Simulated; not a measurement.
# VSi2As4 monolayer in a perpendicular field, part 2 of 4

Aim: how the VSi2As4 monolayer screens a field along its normal, and what the field does to its bands. A positive field points along +c.

Plane-wave DFT, PBEsol-D3(BJ), built-in PAW (the session's first sound run).

So far. Step 2 (Relaxation): The lattice constant a goes from 3.630 to 3.534 Å.

## Step 3: Single point, field 0

A sawtooth potential applies the field, turning back in the middle of the vacuum. With the dipole correction the typed value is the field outside the slab. The induced dipole is small, so the SCF threshold is tight.

The cell differs from the one that the last finished run ended in (c 48.779 → 27.778 Å).

Contents of input.yaml:

```yaml
crystal:
  lattice:
    - [3.5335992383, 0.0, 0.0]
    - [-1.7667996191, 3.0601867072, 0.0]
    - [0.0, 0.0, 27.7784815723]
  atoms:
    - { symbol: As, position: [0.0, 0.0, 0.3239917911] }
    - { symbol: Si, position: [0.3333333333, 0.6666666667, 0.3646627825], spin: 0.01 }
    - { symbol: As, position: [0.3333333333, 0.6666666667, 0.4486391793], spin: -0.03 }
    - { symbol: V, position: [0.0, 0.0, 0.5], spin: 0.74 }
    - { symbol: As, position: [0.3333333333, 0.6666666667, 0.5513608207], spin: -0.03 }
    - { symbol: Si, position: [0.3333333333, 0.6666666667, 0.6353372175], spin: 0.01 }
    - { symbol: As, position: [0.0, 0.0, 0.6760082089] }
magnetization:
  spin_polarized: true
kpoints:
  mp_grid: { grid: [18, 18, 1] }
  band_path:
    path: [[0, 0, 0], [0.5, 0, 0], [0.33333333, 0.33333333, 0], [0, 0, 0]]
    npoints: 16
hamiltonian:
  xc: pbesol
  dispersion: d3bj
scf:
  occupations: { method: fermi_dirac, width: 0.05 }
  convergence: { dr2_threshold: 1.0e-10 }
efield:
  axis: 3
  dipole_correction: true
  ramp_position: 0.97
  ramp_width: 0.06
  amplitude: 0
output:
  dos: { projected: true, e_range: [-6, 5] }
  bader: true
  write_potential: true
  write_density: true
  volumetric_format: npy
  elf: true
```

Launch:

```sh
$ dft run input.yaml --threads 4 --pin off --max-ram 12288MiB --backend cpu --events-out ev --progress --plain --runs-dir out
```

Numbers of over 12 decimals in the logs are rounded to 6 here.

What it wrote:

```text
[...]
Crystal: 7 atoms, lattice volume = 300.382 Å³
Basis set: ecut = 420 eV, 5799 PW (Γ)
Bands: 50, of which v1, the nominal top of the filled ones, is band 41 counted from 1 (40 counted from 0)
Symmetry: 6 space group operations
k-points: 37 of 324 (time reversal used)
[...]
Starting moments: Σ|m| = 0.82 μB on 5 of 7 sites
[...]
SCF iter   1: F=—  HF=-23378.023069 eV  |F-HF|=—  |Δ(HF+E_count)|=         —  Δρ=1.62e-2 (↑1.62e-2 ↓1.37e-2)  dr2=2.99e0  dr2_m=1.35e-1  M=0.283 μB ∫|m|=0.348 μB  β_m=0.50  ethr=3.10e-3  p=0.000 e·Å  D=1.26e-14 V/Å  ΔV_dip=-0.00 eV  dr2_dipole=5.81e-7  V_vac-E_F(+/−)=6.22/6.22 eV  ⟨swp⟩=9.2  Hψ=16095  notcnv=0  defer=11
[...]
efield: sawtooth ramp at fractional position 0.9700 (set: `efield.ramp_position`, or a place that a band, a saddle search or an elastic batch's reference lends), width 0.0600; the density the first Hamiltonian is built on has a dipole p = 0.000 e·Å; the dipole correction subtracts the counter field D = 1.26e-14 V/Å, which shifts the + side's vacuum level by -0.00 eV against the − side's; the planar-averaged density in the ramp window peaks in size at 8.8e-7 e/Å³
[...]
SCF iter   2: F=—  HF=-23380.349701 eV  |F-HF|=—  |Δ(HF+E_count)|=    2.33e0  Δρ=1.00e-2 (↑1.00e-2 ↓8.71e-3)  dr2=9.90e-1  dr2_m=4.38e-2  M=0.259 μB ∫|m|=0.313 μB  β_m=0.51  ethr=3.10e-3  p=0.000 e·Å  D=4.14e-5 V/Å  ΔV_dip=-0.00 eV  dr2_dipole=5.12e-7  V_vac-E_F(+/−)=5.72/5.72 eV  ⟨swp⟩=2.1  Hψ=4787  notcnv=0  defer=217
density mixer auto → msr1: a metal under ldos (density of states about μ 0.76 of a free-electron gas's, 60 screened modes)
SCF iter   3: F=—  HF=-23382.992968 eV  |F-HF|=—  |Δ(HF+E_count)|=    2.64e0  Δρ=3.04e-3 (↑2.32e-3 ↓3.04e-3)  dr2=3.19e-2  dr2_m=9.77e-3  M=0.362 μB ∫|m|=0.413 μB  β_m=0.59  ethr=1.22e-3  p=-0.000 e·Å  D=-1.09e-4 V/Å  ΔV_dip=0.00 eV  dr2_dipole=1.20e-6  V_vac-E_F(+/−)=5.14/5.14 eV  ⟨swp⟩=3.0  Hψ=5322  notcnv=0  defer=217
[...]
SCF iter  16: F=-23383.196268 eV  HF=-23383.196268 eV  |F-HF|=7.28e-12  |Δ(HF+E_count)|=  2.91e-11  Δρ=2.60e-8 (↑2.60e-8 ↓1.22e-8)  dr2=1.08e-12  dr2_m=8.16e-13  M=0.866 μB ∫|m|=1.069 μB  ethr=1.00e-12  p=0.000 e·Å  D=1.45e-8 V/Å  ΔV_dip=-0.00 eV  dr2_dipole=3.21e-14  V_vac-E_F(+/−)=5.06/5.06 eV  ⟨swp⟩=11.7  Hψ=12585  notcnv=0
SCF 1 converged in 16 iterations: F = -23383.196268 eV  dr2 = 1.08e-12
[...]
NSCF: frozen V_eff on 49 k-points
efield: sawtooth ramp at fractional position 0.9700 (kept from the solve that this one continues, or follows in the run), width 0.0600; the density the first Hamiltonian is built on has a dipole p = 0.000 e·Å; the dipole correction subtracts the counter field D = 1.45e-8 V/Å, which shifts the + side's vacuum level by -0.00 eV against the − side's; the planar-averaged density in the ramp window peaks in size at 1.1e-6 e/Å³
SCF converged after 16 iterations
Magnetization: 0.8662 μB (40.9331 up, 40.0669 down)
Absolute magnetization: 1.0655 μB (∫|ρ↑−ρ↓|, with the PAW one-centre terms)
[...]
Per-site moments (μB) at R_I (Å): [(0.000992686, 0.961975), (0.00806976, 0.961975), (-0.029466, 0.962254), (0.735662, 1.026922), (-0.029466, 0.962254), (0.00806976, 0.961975), (0.000992688, 0.961975)]
Free energy (F): -23383.196268 eV
[...]
Internal energy: -23383.183230 eV  (E = F + TS)
E sigma→0 (E₀):  -23383.189749 eV
Entropy (-TS):   -0.013038 eV (-1.863 meV/atom)
Fermi energy:    1.623319 eV
Dipole field:    D = -0.000000 V/Å  (p = -0.000000 e·Å, saw-weighted, corrected)
Work function:   Φ+ = 5.0577 eV   Φ− = 5.0577 eV
Levels:          The Fermi level and band energies are counted from a zero that moves with the ramp; work functions are not
[...]
--- Band table (eV; the first three rows and the last of 74) ---
  k-point 0 ↑: bands = [... 37 lower, 1.3516, 1.4507, 1.4507, 1.6026, 4.5293, 4.5293, 4.6333, 4.6333, ... 5 higher]
  k-point 1 ↑: bands = [... 37 lower, 1.2516, 1.2713, 1.3729, 1.6203, 4.3327, 4.3878, 4.5899, 4.6228, ... 5 higher]
  k-point 2 ↑: bands = [... 37 lower, 1.0002, 1.1204, 1.1890, 1.5863, 3.9315, 3.9427, 4.5191, 4.7232, ... 5 higher]
  k-point 36 ↓: bands = [... 37 lower, -0.8872, 0.1047, 0.7696, 2.3252, 3.0949, 3.1297, 3.2675, 3.8288, ... 5 higher]
--- Bader charges: 7 sites ---
  site symbol  charge [e]  shift [e]    m [muB]
     0     As     -0.8362     0.0136     0.0037
     1     Si      1.1273     0.0169     0.0116
     2     As     -0.8237     0.0032     0.0016
     3      V      1.0653     0.0002     0.8323
     4     As     -0.8237     0.0032     0.0016
     5     Si      1.1273     0.0169     0.0116
     6     As     -0.8362     0.0136     0.0037
  estimated error of the sums over rays = 6.5e-4 e
```

Run time: 94 s. Hardware: 4 threads of Arm Neoverse V1, shared host; peak memory 1.5 GiB.

This step gave:

```yaml
energy_at_zero_smearing: -23383.1897 eV
total_moment: 0.8662 μB
site_moments: 9.93e-4, 0.008070, -0.02947, 0.7357, -0.02947, 0.008070, 9.93e-4 μB
work_function_upper_face: 5.058 eV
dipole_along_the_normal: -3.02e-7 e·Å
```

Running mean over a fixed 2.7 Å (it still follows the layers) of the planar mean; the ramp of the sawtooth is left out. Electron's electrostatic potential energy less the Fermi level against z:

```tsv
z (Å)	electron's electrostatic potential energy less the Fermi level (eV)
4	5.06
5	5.05
6	5.00
7	4.08
8	1.19
9	-3.90
10	-4.86
11	-3.55
12	-1.60
13	-4.27
14	-5.15
15	-3.62
16	-1.62
17	-4.06
18	-5.16
19	-2.81
20	1.98
21	4.53
22	5.03
23	5.06
24	5.06
```

The density of states has structure finer than the step of the table below, so its rows give means over 0.25 eV, whole bins alone (the curve runs from -6 to 1.99 eV). Peaks (eV: height): total -4.760: 8.72, -3.930: 8.33, -1.590: 9.77, -1.230: 12.7, -1.120: 10.4, -1.070: 9.85, 1.860: 9.34; up -4.760: 4.65, -3.930: 4.49, -2.500: 3.82, -1.590: 5.50, -1.230: 9.36, -0.400: 3.30, 1.030: 5.79; down -4.760: 4.07, -3.880: 5.06, -3.270: 5.01, -1.590: 4.27, -1.120: 7.12, -1.070: 7.13, 1.860: 6.64.

The density of states by energy, zero at the Fermi level; means over each step; values in states/eV a cell:

```tsv
energy (eV)	total	up	down
-5.75	0.431	0.217	0.215
-5.50	0.515	0.260	0.255
-5.25	1.83	0.828	1.00
-5.00	1.08	0.721	0.355
-4.75	5.18	2.59	2.59
-4.50	2.64	1.40	1.25
-4.25	2.81	1.23	1.58
-4.00	4.21	2.26	1.95
-3.75	3.63	1.56	2.07
-3.50	1.96	1.02	0.940
-3.25	3.91	1.83	2.07
-3.00	3.24	1.63	1.62
-2.75	4.19	2.19	1.99
-2.50	5.68	2.90	2.79
-2.25	5.76	2.95	2.81
-2.00	5.84	2.82	3.02
-1.75	3.69	2.15	1.54
-1.50	5.76	2.97	2.79
-1.25	8.08	4.97	3.11
-1.00	7.07	2.71	4.36
-0.75	3.37	1.40	1.96
-0.50	3.49	2.33	1.16
-0.25	2.28	1.74	0.539
0.00	1.47	0.704	0.761
0.25	1.60	0	1.60
0.50	1.48	0.227	1.25
0.75	1.35	0.709	0.638
1.00	2.54	2.54	0
1.25	1.61	1.51	0.0931
1.50	2.72	1.26	1.45
1.75	5.57	2.10	3.47
```

Projected DOS per atom over height of the atomic layer and energy from the Fermi level. Layers: As Si As V As Si As from below.

Ten even steps from '0' (0.01 states/eV) to '9' (2.97 states/eV), each cell a mean:
```
1119111
0004000
0005000
0003000
0004000
0003000
0006000
1013101
3046403
3134313
2112112
4122214
2231322
1111111
1111111
1110111
1121211
0120210
1220221
0000000
0000000
0000000
```
Columns: height of the atomic layer (Å) from 9 to 18.8 (not evenly spaced); rows upwards: energy from the Fermi level (eV) from -5.96 to 1.96.

Projected DOS per atom, spin up over height of the atomic layer and energy from the Fermi level. Layers: As Si As V As Si As from below.

Ten even steps from '_' (0.00 states/eV) to '@' (1.61 states/eV), each cell a mean:
```
......++......
______==______
______@@______
______--______
______________
______--______
______@@______
____..--..____
--__--**--__--
::__--++--__::
::....::....::
--..::::::..--
::..::..::..::
..............
..............
......__......
....::..::....
__....__....__
....::..::....
______________
______________
______________
```
Columns: height of the atomic layer (Å) from 9 to 18.8 (not evenly spaced); rows upwards: energy from the Fermi level (eV) from -5.96 to 1.96.

Projected DOS per atom, spin down over height of the atomic layer and energy from the Fermi level. Layers: As Si As V As Si As from below.

Ten even steps from '0' (0.00 states/eV) to '9' (2.02 states/eV), each cell a mean:
```
1109011
0003000
0000000
0002000
0006000
0002000
0001000
0012100
2045402
2012102
2111112
3111113
2121212
1010101
1010101
1010101
1110111
0010100
1110111
0000000
0000000
0000000
```
Columns: height of the atomic layer (Å) from 9 to 18.8 (not evenly spaced); rows upwards: energy from the Fermi level (eV) from -5.96 to 1.96.

Deep bands are left out, so band numbers here count from the lowest band kept and differ from the log's. The electronic bands at the labelled points (eV, zero at the Fermi level; # counts the bands kept):

```tsv
point	up #9	up #11	up #12	up #13	down #9	down #11	down #12	down #13
Γ	-0.27	-0.17	-0.17	-0.02	-0.25	0.00	0.00	0.68
halfway	-1.61	-1.07	-0.97	-0.37	-1.55	-0.81	-0.73	0.35
M	-1.98	-1.47	-0.78	-0.50	-1.95	-1.25	-0.35	-0.17
halfway	-2.09	-1.59	-1.13	-0.22	-2.02	-1.48	-1.05	0.36
K	-2.70	-1.55	-0.89	0.08	-2.67	-1.52	-0.85	0.70
halfway	-1.80	-1.29	-0.98	-0.40	-1.69	-1.09	-0.87	0.34
Γ	-0.27	-0.17	-0.17	-0.02	-0.25	0.00	0.00	0.68
```

Spin density in the ca plane at fractional y = 0.667, with atoms of Si and As within 0.2 Å of it.

Ten even steps from '0' (-1.07 × 1e-2 e/Å³) to '9' (4.78 × 1e-2 e/Å³), each cell a mean:
```
11111111111111111111122597321111111111111111
11111111111111111111223598422111111111111111
11111111111111111111112476311111111111111111
11111111111111122110001344200011222111111111
11111111111111122210000122000012222111111111
11111111111111123321330011014222322111111111
11111111111111123221210111002112322111111111
11111111111111122210000232100011222111111111
11111111111111111111011465210111121111111111
```
Columns run along c (16.0 Å, from fractional 0.19 to 0.76 of the cell), rows up along a (3.5 Å). Atoms in or near the plane, at fractional coordinates: Si at (0.36, 0.33), As at (0.45, 0.33), As at (0.55, 0.33), Si at (0.64, 0.33).

ELF in the ca plane at fractional y = 0.667, with atoms of Si and As within 0.2 Å of it. It is the smooth field of the valence electrons, not physical close to the nuclei.

Ten even steps from '0' (0.00) to '9' (0.89), each cell a mean:
```
00000136776666531113443100244321124666677652
00000146776655421001231000123210013555677753
00000124666677642234665211366542235776666531
00000001345688766666777523677666667887643210
00000000013565458875456534664568974466421000
00000000001332449973225534532258974324310000
00000000012443349974236534642368973345310000
00000000124687667776667534676667765787532100
00000013456688754446776312577654456887655421
```
Columns run along c (16.0 Å, from fractional 0.19 to 0.76 of the cell), rows up along a (3.5 Å). Atoms in or near the plane, at fractional coordinates: Si at (0.36, 0.33), As at (0.45, 0.33), As at (0.55, 0.33), Si at (0.64, 0.33).

Valence density in the ca plane at fractional y = 0.667, with atoms of Si and As within 0.2 Å of it. It is the smooth field of the valence electrons, not physical close to the nuclei.

Values in e/Å³, 5 rows by 16 columns, each cell a mean:
```
 0  0  0  0  0  0  0  0  0  0  0  0  0  0  0  0
 0  0  0  0  0  0  0  0  0  0  0  0  0  0  0  0
 0  0  0  0  0  0  1  6  1  1  6  1  0  0  0  0
 0  0  0  0  0  0  1 14  1  1 14  1  0  0  0  0
 0  0  0  0  0  0  0  1  0  0  1  0  0  0  0  0
```
Columns run along c (16.0 Å, from fractional 0.19 to 0.76 of the cell), rows up along a (3.5 Å). Atoms in or near the plane, at fractional coordinates: Si at (0.36, 0.33), As at (0.45, 0.33), As at (0.55, 0.33), Si at (0.64, 0.33).

The work function of the upper face is 5.06 eV.

## Step 4: Single point, field 0.03 V/Å

Edit input.yaml of step 3 so:

```diff
@@ -31,6 +31,4 @@
   ramp_width: 0.06
-  amplitude: 0
+  amplitude: 0.03
 output:
-  dos: { projected: true, e_range: [-6, 5] }
-  bader: true
   write_potential: true
@@ -38,2 +36 @@
   volumetric_format: npy
-  elf: true
```

What it wrote:

```text
[...]
Crystal: 7 atoms, lattice volume = 300.382 Å³
Basis set: ecut = 420 eV, 5799 PW (Γ)
Bands: 50, of which v1, the nominal top of the filled ones, is band 41 counted from 1 (40 counted from 0)
Symmetry: 6 space group operations
k-points: 37 of 324 (time reversal used)
[...]
Starting moments: Σ|m| = 0.82 μB on 5 of 7 sites
[...]
k-point 0 ↑: bands = [... 37 lower, 1.3513, 1.4509, 1.4509, 1.6026, 4.5292, 4.5292, 4.6334, 4.6334, ... 5 higher]
  k-point 1 ↑: bands = [... 37 lower, 1.2515, 1.2713, 1.3730, 1.6203, 4.3325, 4.3880, 4.5896, 4.6229, ... 5 higher]
  k-point 2 ↑: bands = [... 37 lower, 1.0002, 1.1204, 1.1891, 1.5863, 3.9303, 3.9437, 4.5190, 4.7232, ... 5 higher]
  k-point 36 ↓: bands = [... 37 lower, -0.8872, 0.1046, 0.7696, 2.3252, 3.0949, 3.1297, 3.2675, 3.8287, ... 5 higher]
[key lines of the parts left out:]
SCF converged after 16 iterations
Magnetization: 0.8662 μB (40.9331 up, 40.0669 down)
Free energy (F): -23383.196589 eV
Fermi energy:    1.623293 eV
Dipole field:    D = 0.012882 V/Å  (p = 0.021384 e·Å, saw-weighted, corrected)
```

Run time: 74 s. Hardware: 4 threads; peak memory 1.5 GiB; 4.8 min of CPU time.

The dipole is 0.0214 e·Å.

## Step 5: Atoms held, field -0.03 V/Å

Edit input.yaml of step 4 so:

```diff
@@ -31,3 +31,3 @@
   ramp_width: 0.06
-  amplitude: 0.03
+  amplitude: -0.03
 output:
```

What it wrote:

```text
[...]
Crystal: 7 atoms, lattice volume = 300.382 Å³
Basis set: ecut = 420 eV, 5799 PW (Γ)
Bands: 50, of which v1, the nominal top of the filled ones, is band 41 counted from 1 (40 counted from 0)
Symmetry: 6 space group operations
k-points: 37 of 324 (time reversal used)
[...]
Starting moments: Σ|m| = 0.82 μB on 5 of 7 sites
[...]
k-point 0 ↑: bands = [... 37 lower, 1.3513, 1.4509, 1.4509, 1.6026, 4.5292, 4.5292, 4.6334, 4.6334, ... 5 higher]
  k-point 1 ↑: bands = [... 37 lower, 1.2515, 1.2713, 1.3730, 1.6203, 4.3325, 4.3880, 4.5896, 4.6229, ... 5 higher]
  k-point 2 ↑: bands = [... 37 lower, 1.0002, 1.1204, 1.1891, 1.5863, 3.9303, 3.9437, 4.5190, 4.7232, ... 5 higher]
  k-point 36 ↓: bands = [... 37 lower, -0.8872, 0.1046, 0.7696, 2.3252, 3.0949, 3.1297, 3.2675, 3.8287, ... 5 higher]
[key lines of the parts left out:]
SCF converged after 16 iterations
Magnetization: 0.8662 μB (40.9331 up, 40.0669 down)
Free energy (F): -23383.196589 eV
Fermi energy:    1.623293 eV
Dipole field:    D = -0.012882 V/Å  (p = -0.021384 e·Å, saw-weighted, corrected)
```

Wall time 74 s (4 threads); peak memory 1.5 GiB.

The dipole is -0.0214 e·Å.

## Step 6: Single point, field 0.15 V/Å

Edit input.yaml of step 5 so:

```diff
@@ -29,5 +29,5 @@
   dipole_correction: true
-  ramp_position: 0.97
-  ramp_width: 0.06
-  amplitude: -0.03
+  ramp_position: 0.96
+  ramp_width: 0.0799
+  amplitude: 0.15
 output:
```

What it wrote:

```text
[...]
Crystal: 7 atoms, lattice volume = 300.382 Å³
Basis set: ecut = 420 eV, 5799 PW (Γ)
Bands: 50, of which v1, the nominal top of the filled ones, is band 41 counted from 1 (40 counted from 0)
Symmetry: 6 space group operations
k-points: 37 of 324 (time reversal used)
[...]
Starting moments: Σ|m| = 0.82 μB on 5 of 7 sites
[...]
k-point 0 ↑: bands = [... 37 lower, 1.3456, 1.4556, 1.4556, 1.6023, 4.5268, 4.5268, 4.6342, 4.6342, ... 5 higher]
  k-point 1 ↑: bands = [... 37 lower, 1.2473, 1.2711, 1.3764, 1.6200, 4.3267, 4.3910, 4.5851, 4.6260, ... 5 higher]
  k-point 2 ↑: bands = [... 37 lower, 0.9989, 1.1196, 1.1903, 1.5860, 3.9167, 3.9549, 4.5179, 4.7228, ... 5 higher]
  k-point 36 ↓: bands = [... 37 lower, -0.8878, 0.1031, 0.7701, 2.3245, 3.0941, 3.1287, 3.2661, 3.8281, ... 5 higher]
[key lines of the parts left out:]
SCF converged after 15 iterations
Magnetization: 0.8661 μB (40.9330 up, 40.0670 down)
Free energy (F): -23383.204288 eV
Fermi energy:    1.622827 eV
Dipole field:    D = 0.064413 V/Å  (p = 0.106927 e·Å, saw-weighted, corrected)
```

Wall time 72 s (4 threads); peak memory 1.5 GiB; 4.7 min of CPU time.

The dipole is 0.107 e·Å.

## Step 7: Single point, field 0.25 V/Å

Edit input.yaml of step 6 so:

```diff
@@ -31,3 +31,3 @@
   ramp_width: 0.0799
-  amplitude: 0.15
+  amplitude: 0.25
 output:
```

What it wrote:

```text
[...]
Crystal: 7 atoms, lattice volume = 300.382 Å³
Basis set: ecut = 420 eV, 5799 PW (Γ)
Bands: 50, of which v1, the nominal top of the filled ones, is band 41 counted from 1 (40 counted from 0)
Symmetry: 6 space group operations
k-points: 37 of 324 (time reversal used)
[...]
Starting moments: Σ|m| = 0.82 μB on 5 of 7 sites
[...]
k-point 0 ↑: bands = [... 37 lower, 1.3360, 1.4629, 1.4629, 1.6016, 4.5224, 4.5224, 4.6354, 4.6354, ... 5 higher]
  k-point 1 ↑: bands = [... 37 lower, 1.2401, 1.2705, 1.3819, 1.6194, 4.3170, 4.3953, 4.5780, 4.6300, ... 5 higher]
  k-point 2 ↑: bands = [... 37 lower, 0.9965, 1.1181, 1.1925, 1.5853, 3.9024, 3.9645, 4.5157, 4.7221, ... 5 higher]
  k-point 36 ↓: bands = [... 37 lower, -0.8892, 0.1000, 0.7708, 2.3230, 3.0926, 3.1268, 3.2634, 3.8266, ... 5 higher]
[key lines of the parts left out:]
SCF converged after 17 iterations
Magnetization: 0.8658 μB (40.9329 up, 40.0671 down)
Free energy (F): -23383.218546 eV
Fermi energy:    1.621816 eV
Dipole field:    D = 0.107373 V/Å  (p = 0.178240 e·Å, saw-weighted, corrected)
```

Wall time 76 s (4 threads); peak memory 1.5 GiB; 5 min of CPU time.

The dipole is 0.178 e·Å.

## Step 8: Atoms held, field -0.25 V/Å

Edit input.yaml of step 7 so:

```diff
@@ -31,4 +31,6 @@
   ramp_width: 0.0799
-  amplitude: 0.25
+  amplitude: -0.25
 output:
+  dos: { projected: true, e_range: [-6, 5] }
+  bader: true
   write_potential: true
@@ -36 +38,2 @@
   volumetric_format: npy
+  elf: true
```

What it wrote:

```text
[...]
Crystal: 7 atoms, lattice volume = 300.382 Å³
Basis set: ecut = 420 eV, 5799 PW (Γ)
Bands: 50, of which v1, the nominal top of the filled ones, is band 41 counted from 1 (40 counted from 0)
Symmetry: 6 space group operations
k-points: 37 of 324 (time reversal used)
[...]
Starting moments: Σ|m| = 0.82 μB on 5 of 7 sites
[...]
--- Bader charges: 7 sites ---
  site symbol  charge [e]  shift [e]    m [muB]
     0     As     -0.8160     0.0133     0.0043
     1     Si      1.1243     0.0168     0.0120
     2     As     -0.8272     0.0034     0.0020
     3      V      1.0653     0.0002     0.8318
     4     As     -0.8199     0.0030     0.0012
     5     Si      1.1300     0.0170     0.0112
     6     As     -0.8565     0.0140     0.0032
  estimated error of the sums over rays = 6.7e-4 e
[key lines of the parts left out:]
SCF converged after 16 iterations
Magnetization: 0.8658 μB (40.9329 up, 40.0671 down)
Free energy (F): -23383.218546 eV
Fermi energy:    1.621419 eV
Dipole field:    D = -0.107373 V/Å  (p = -0.178240 e·Å, saw-weighted, corrected)
```

Wall time 95 s (4 threads); peak memory 1.5 GiB.

The dipole is -0.178 e·Å.

(Continued in part 3 of 4.)

[Logs are printed without paths, hosts, clocks, repeated set-up lines and the standing remarks that a program may print on its own settings, such as how far it seeks lower states.]

[Hosts, paths, dates, database ids (printed as entryN), source tags and the programs' standing remarks are cut or masked in the printed files.]

[Maps of the electrostatic potential energy from the program leave out the sawtooth potential of an applied field or a dipole correction, so their vacuum need not be flat; planar profiles and work functions include it.]
